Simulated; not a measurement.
# Ca5Cd3O8 (Cd on 38 % of the Ca sites, one arrangement): spectral function in the small cell's zone, part 3 of 4

Wanted: the spectral function A(k,E) of Ca5Cd3O8 (Cd on 38 % of the Ca sites, one arrangement) along the parent's path. Spin–orbit coupling is left out of the bands unless a step names it.

DFT, PBE, plane-wave PAW, default files, scalar-relativistic (the session's first sound run).

So far: The structure; Relaxation; Effective bands.

The structure was built from a prototype and need not be the compound's stable phase.

### Step 3. Effective bands (continued)

The intensity, O K has structure finer than the step of the table below, so its rows give means over 0.5 eV, whole bins alone (the curve runs from -21.3 to 1.43 eV). Peaks (eV: height): -1.27: 91.9, -0.47: 99.5.

Shapes are the site's partial DOS without matrix elements, which overweights lines from ligand s bands. The intensity, O K by emission energy less the core level's binding energy, zero at the valence-band maximum; means over each step:

```
emission energy less the core level's binding energy (eV)  intensity, O K (% of the unpolarised maximum)
                                                    -21.0                                         0.0926
                                                    -20.5                                          0.142
                                                    -20.0                                          0.258
                                                    -19.5                                          0.519
                                                    -19.0                                          0.816
                                                    -18.5                                          0.722
                                                    -18.0                                          0.370
                                                    -17.5                                          0.195
                                                    -17.0                                          0.131
                                                    -16.5                                          0.108
                                                    -16.0                                          0.114
                                                    -15.5                                          0.139
                                                    -15.0                                          0.132
                                                    -14.5                                         0.0989
                                                    -14.0                                         0.0855
                                                    -13.5                                         0.0838
                                                    -13.0                                         0.0866
                                                    -12.5                                         0.0921
                                                    -12.0                                         0.0998
                                                    -11.5                                          0.110
                                                    -11.0                                          0.123
                                                    -10.5                                          0.139
                                                    -10.0                                          0.160
                                                     -9.5                                          0.189
                                                     -9.0                                          0.230
                                                     -8.5                                          0.292
                                                     -8.0                                          0.401
                                                     -7.5                                          0.651
                                                     -7.0                                           1.64
                                                     -6.5                                           5.60
                                                     -6.0                                           4.87
                                                     -5.5                                           1.66
                                                     -5.0                                           1.28
                                                     -4.5                                           1.76
                                                     -4.0                                           4.22
                                                     -3.5                                           18.9
                                                     -3.0                                           21.0
                                                     -2.5                                           31.8
                                                     -2.0                                           59.5
                                                     -1.5                                           82.9
                                                     -1.0                                           84.1
                                                     -0.5                                           89.4
                                                      0.0                                           35.0
                                                      0.5                                           4.49
                                                      1.0                                           1.93
```

Window up to 6.5 eV. Shell moments, by row:

```
element  shell  occupied states an atom  centre of occupied part (eV)  rms width of occupied part (eV)  centre up to the window's top (eV)  rms width up to the window's top (eV)
     Cd     5s                   0.6722                        -5.394                            4.837                              0.7617                                  5.849
     Cd    5p*                   0.6838                        -1.618                            1.201                               4.628                                  2.795
     Cd     4d                    9.989                         -6.08                            1.349                              -6.077                                  1.362
     Ca     4s                   0.3824                        -8.513                            7.207                              -3.837                                  8.753
     Ca     3p                    5.614                        -18.86                           0.2778                              -18.86                                 0.2778
     Ca     4p                   0.3719                        -12.65                            5.374                              -12.38                                  5.748
      O     2s                    1.885                        -15.34                            2.267                              -14.74                                  4.065
      O     2p                    5.371                        -1.669                            1.954                               -1.36                                  2.369
```

Shapes are the site's partial DOS without matrix elements, which overweights lines from ligand s bands. Emission peaks, by row:

```
line  energy (eV)  height (%)
 O K       -6.291       7.396
 O K       -3.291       26.96
 O K       -1.241       92.07
 O K      -0.4406         100
```

The spectra weight each projected shell by its atomic cross section (Dirac–Hartree–Slater) and angular factor, for unpolarised light with the analyser at 54.7° from the beam. Broadening, on top of any smearing of the DOS itself: a Gaussian of 0.35 eV and a Lorentzian of 0.1 eV plus 0.05 times the binding energy (full widths), Fermi edge at 20 K. Curves are cut 10 eV under the photon energy, above any shell that the free atom's threshold puts out of reach, or at the lower edge of the window: 11.2 eV at 21.2 eV, 21.3 eV at 60 eV, 21.3 eV at 1253.6 eV, 21.3 eV at 1486.7 eV and 21.3 eV at 5414.7 eV. A star in tables and legends marks shells that hold the states left over by the projection (1.6 % of the filled ones), a stand-in for orbitals that the files don't project on. Dipole terms alone, which is rough above 3 keV; no background, satellites or final-state effects.

Share of each shell in the spectrum's area (%), by photon energy:

```
shell  21.2 eV  60 eV  1253.6 eV  1486.7 eV  5414.7 eV
Cd 5s      0.0    0.1        0.5        0.6        2.7
Cd 4d     19.7   56.5       60.2       60.7       56.5
Ca 3p      0.0    4.2       25.4       25.0       23.4
 O 2s      0.0    5.3       10.9       11.1       15.3
 O 2p     80.0   33.8        2.5        2.1        0.8
```

States with weight above 0.08 nearest the zero at Γ of the zone, within the window kept, -5.9 to 7.0 eV (levels that the program groups as degenerate share a row):

```
E (eV)  weight, total
 -3.68           0.10
 -0.94           0.12
 -0.90           0.20
 -0.67           0.20
 -0.39           0.86
 -0.38           1.78
  2.20           0.79
  6.70           0.48
  6.92           1.11
```

States with weight above 0.08 nearest the zero at X of the zone, within the window kept, -5.9 to 7.0 eV (levels that the program groups as degenerate share a row):

```
E (eV)  weight, total
 -3.44           0.09
 -2.40           0.32
 -2.37           0.65
 -1.14           0.65
 -1.10           0.33
 -0.94           0.29
 -0.90           0.59
 -0.53           0.10
  4.83           0.22
  4.85           0.47
```

States with weight above 0.08 nearest the zero at U of the zone, within the window kept, -5.9 to 7.0 eV (levels that the program groups as degenerate share a row):

```
E (eV)  weight, total
 -3.15           0.15
 -2.22           0.32
 -2.01           0.53
 -1.82           0.53
 -1.81           0.31
 -1.04           0.18
 -0.94           0.11
 -0.54           0.17
 -0.23           0.39
  5.20           0.17
```

States with weight above 0.08 nearest the zero at K of the zone, within the window kept, -5.9 to 7.0 eV (levels that the program groups as degenerate share a row):

```
E (eV)  weight, total
 -3.15           0.15
 -2.22           0.32
 -2.01           0.53
 -1.82           0.53
 -1.81           0.31
 -1.04           0.18
 -0.94           0.11
 -0.54           0.17
 -0.23           0.39
  5.20           0.17
```

The largest force component on a free atom is 0.017 eV/Å, so the atoms are at rest for these settings too.

### Step 4. With LDA

This step: DFT, LDA, plane-wave PAW, default files, scalar-relativistic.

The run is repeated with LDA on the same cell, to see how much the levels hang on the functional.

File input.yaml:

```yaml
crystal:
  lattice:
    - [0.0, -4.77025, -4.77025]
    - [4.77025, 4.77025, 0.0]
    - [4.77025, 0.0, 4.77025]
  atoms:
    - { symbol: Cd, position: [0.5, 0.0, 0.0] }
    - { symbol: Cd, position: [0.5, 0.5, 0.0] }
    - { symbol: Cd, position: [0.5, 0.0, 0.5] }
    - { symbol: Ca, position: [0.5, 0.5, 0.5] }
    - { symbol: Ca, position: [0.0, 0.0, 0.0] }
    - { symbol: Ca, position: [0.0, 0.5, 0.0] }
    - { symbol: Ca, position: [0.0, 0.0, 0.5] }
    - { symbol: Ca, position: [0.0, 0.5, 0.5] }
    - { symbol: O, position: [0.2450561907, 0.2499981854, 0.2499981854] }
    - { symbol: O, position: [0.2450561907, 0.7450598199, 0.2499981854] }
    - { symbol: O, position: [0.2450561907, 0.2499981854, 0.7450598199] }
    - { symbol: O, position: [0.2464039052, 0.7488013017, 0.7488013017] }
    - { symbol: O, position: [0.7535960948, 0.2511986983, 0.2511986983] }
    - { symbol: O, position: [0.7549438093, 0.7500018146, 0.2549401801] }
    - { symbol: O, position: [0.7549438093, 0.2549401801, 0.7500018146] }
    - { symbol: O, position: [0.7549438093, 0.7500018146, 0.7500018146] }
kpoints:
  mp_grid: { grid: [4, 4, 4] }
scf:
  occupations: { method: fermi_dirac, width: 0.02 }
  n_extra_bands: 13
hamiltonian:
  xc: lda
  pseudopotentials: { kind: paw }
output:
  forces: true
  stress: true
  eigenstates:
    kpoints:
      - [0.0, 0.0, 0.0]
      - [-0.1, 0.1, 0.0]
      - [-0.2, 0.2, 0.0]
      - [-0.3, 0.3, 0.0]
      - [-0.4, 0.4, 0.0]
      - [-0.5, 0.5, 0.0]
      # [... 31 more points ...]
      - [0.0, 0.25, 0.25]
      - [0.0, 0.125, 0.125]
    e_range: [-7.0, 6.0]
    unfold: { supercell_matrix: [[-2, 0, 0], [0, 0, 2], [0, 2, 0]] }
```

On the command line:

```sh
$ dft run input.yaml --threads 4 --pin off --max-ram 12288MiB --backend cpu --events-out ev --progress --plain --runs-dir out
```

Numbers of over 12 decimals in the logs are rounded to 6 here.

The program printed:

```text
[...]
Crystal: 16 atoms, lattice volume = 217.097 Å³
Basis set: ecut = 420 eV, 4279 PW (Γ)
Bands: 92, of which v1, the nominal top of the filled ones, is band 79 counted from 1 (78 counted from 0)
Symmetry: 12 space group operations
[...]
k-points: 13 of 64
[...]
SCF iter   1: F=—  HF=-37676.538644 eV  |F-HF|=—  |Δ(HF+E_count)|=         —  Δρ=1.73e-2  dr2=6.07e-1  ethr=1.77e-3  ⟨swp⟩=7.3  Hψ=4626  notcnv=0  defer=24
[...]
SCF iter   7: F=-37676.380236 eV  HF=-37676.380236 eV  |F-HF|=4.72e-8  |Δ(HF+E_count)|=   1.16e-8  Δρ=5.32e-6  dr2=7.25e-8  ethr=6.33e-11  ⟨swp⟩=12.2  Hψ=5483  notcnv=0
SCF 1 converged in 7 iterations: F = -37676.380236 eV  dr2 = 7.25e-8
[...]
SCF converged after 7 iterations
Free energy (F): -37676.380236 eV
[...]
Internal energy: -37676.380236 eV  (E = F + TS)
E sigma→0 (E₀):  -37676.380236 eV
Fermi energy:    10.015546 eV
[...]
--- Forces (eV/Å), atoms counted from 1 ---
  atom   1  Cd     0.00000000    -0.00000000     0.00000000
  atom   2  Cd     0.00000000     0.00000000    -0.00000000
  atom   3  Cd     0.00000000    -0.00000000    -0.00000000
  atom   4  Ca     0.00000000    -0.00000000     0.00000000
  atom   5  Ca    -0.00000000     0.00000000    -0.00000000
  atom   6  Ca     0.00000000    -0.00000000    -0.00000000
  atom   7  Ca     0.00000000    -0.00000000     0.00000000
  atom   8  Ca     0.00000000     0.00000000    -0.00000000
  atom   9  O     -0.00051523    -0.04329853    -0.04329853
  atom  10  O      0.04329853     0.00051523    -0.04329853
  atom  11  O      0.04329853    -0.04329853     0.00051523
  atom  12  O      0.07664556    -0.07664556    -0.07664556
  atom  13  O     -0.07664556     0.07664556     0.07664556
  atom  14  O     -0.04329853     0.04329853    -0.00051523
  atom  15  O     -0.04329853    -0.00051523     0.04329853
  atom  16  O      0.00051523     0.04329853     0.04329853
  max |Σ_I F_I| component: 6.94e-18 eV/Å
--- Stress (GPa, compression-positive) ---
       -7.593927       0.635372       0.635372
        0.635372      -7.593927      -0.635372
        0.635372      -0.635372      -7.593927
  P = ⅓ Tr σ = -7.5939 GPa (-75.939 kbar)
--- Band table (eV; the first three rows and the last of 13) ---
  k-point 0: bands = [... 75 lower, 8.4305, 8.5723, 8.5867, 8.5867, 11.0420, 13.6603, 13.6727, 13.6727, ... 9 higher]
  k-point 1: bands = [... 75 lower, 8.6158, 8.6552, 8.7581, 8.7882, 11.8198, 13.8157, 13.9517, 13.9723, ... 9 higher]
  k-point 2: bands = [... 75 lower, 8.7758, 8.8028, 8.8736, 8.8836, 12.9081, 13.2083, 14.2113, 14.4209, ... 9 higher]
  k-point 12: bands = [... 75 lower, 8.7224, 8.8981, 8.9702, 8.9702, 12.7150, 13.7942, 13.9076, 13.9076, ... 9 higher]
```

Run time: 9.2 s. Hardware: 4 threads of Intel Xeon Platinum 8488C (Sapphire Rapids), shared host; peak memory 0.96 GiB; 35 s of CPU time.

Numbers from this step:

```
free energy       : -37676.3802 eV
Fermi energy      : 10.02 eV
pressure          : -7.594 GPa
gap on the k-mesh : 2.072 eV
```

A(k,E), total over k along the path and E. Zero: valence-band maximum.

Ten even steps from '0' (0.01 eV⁻¹) to '9' (3.73 eV⁻¹), each cell a mean:
```
332100000013211233200123333100
001100000000122100110000012100
000110111220000000001011100121
000013222000010000001211000022
000010000000001000001000000000
000100000000001100020000000000
002000000000000100100000000000
020000000000000021100000000000
200000000000000002000000000000
000000000000000000000000000000
000000000000000000000000000000
000000000000000000000000000000
985321112222223579643333310111
334566552111233343421121123225
012212234212322310232222213442
000110001464212000012100245420
000002332110000000000000000123
000000000001111000001100110000
000110000000000000000121000000
000000000000000000000000000000
000000000000000000000000000000
000000000000000000000000000000
```
Columns: k along the path (Å⁻¹) from 0 to 5.91 (not evenly spaced); rows upwards: E (eV) from -5.66 to 6.75.

(Part 3 of 4 ends here.)

[Logs are printed without paths, hosts, clocks, repeated set-up lines and the standing remarks that a program may print on its own settings, such as how far it seeks lower states.]

[Hosts, paths, dates, database ids (printed as entryN), source tags and the programs' standing remarks are cut or masked in the printed files.]

[Maps of the electrostatic potential energy from the program leave out the sawtooth potential of an applied field or a dipole correction, so their vacuum need not be flat; work functions include it.]
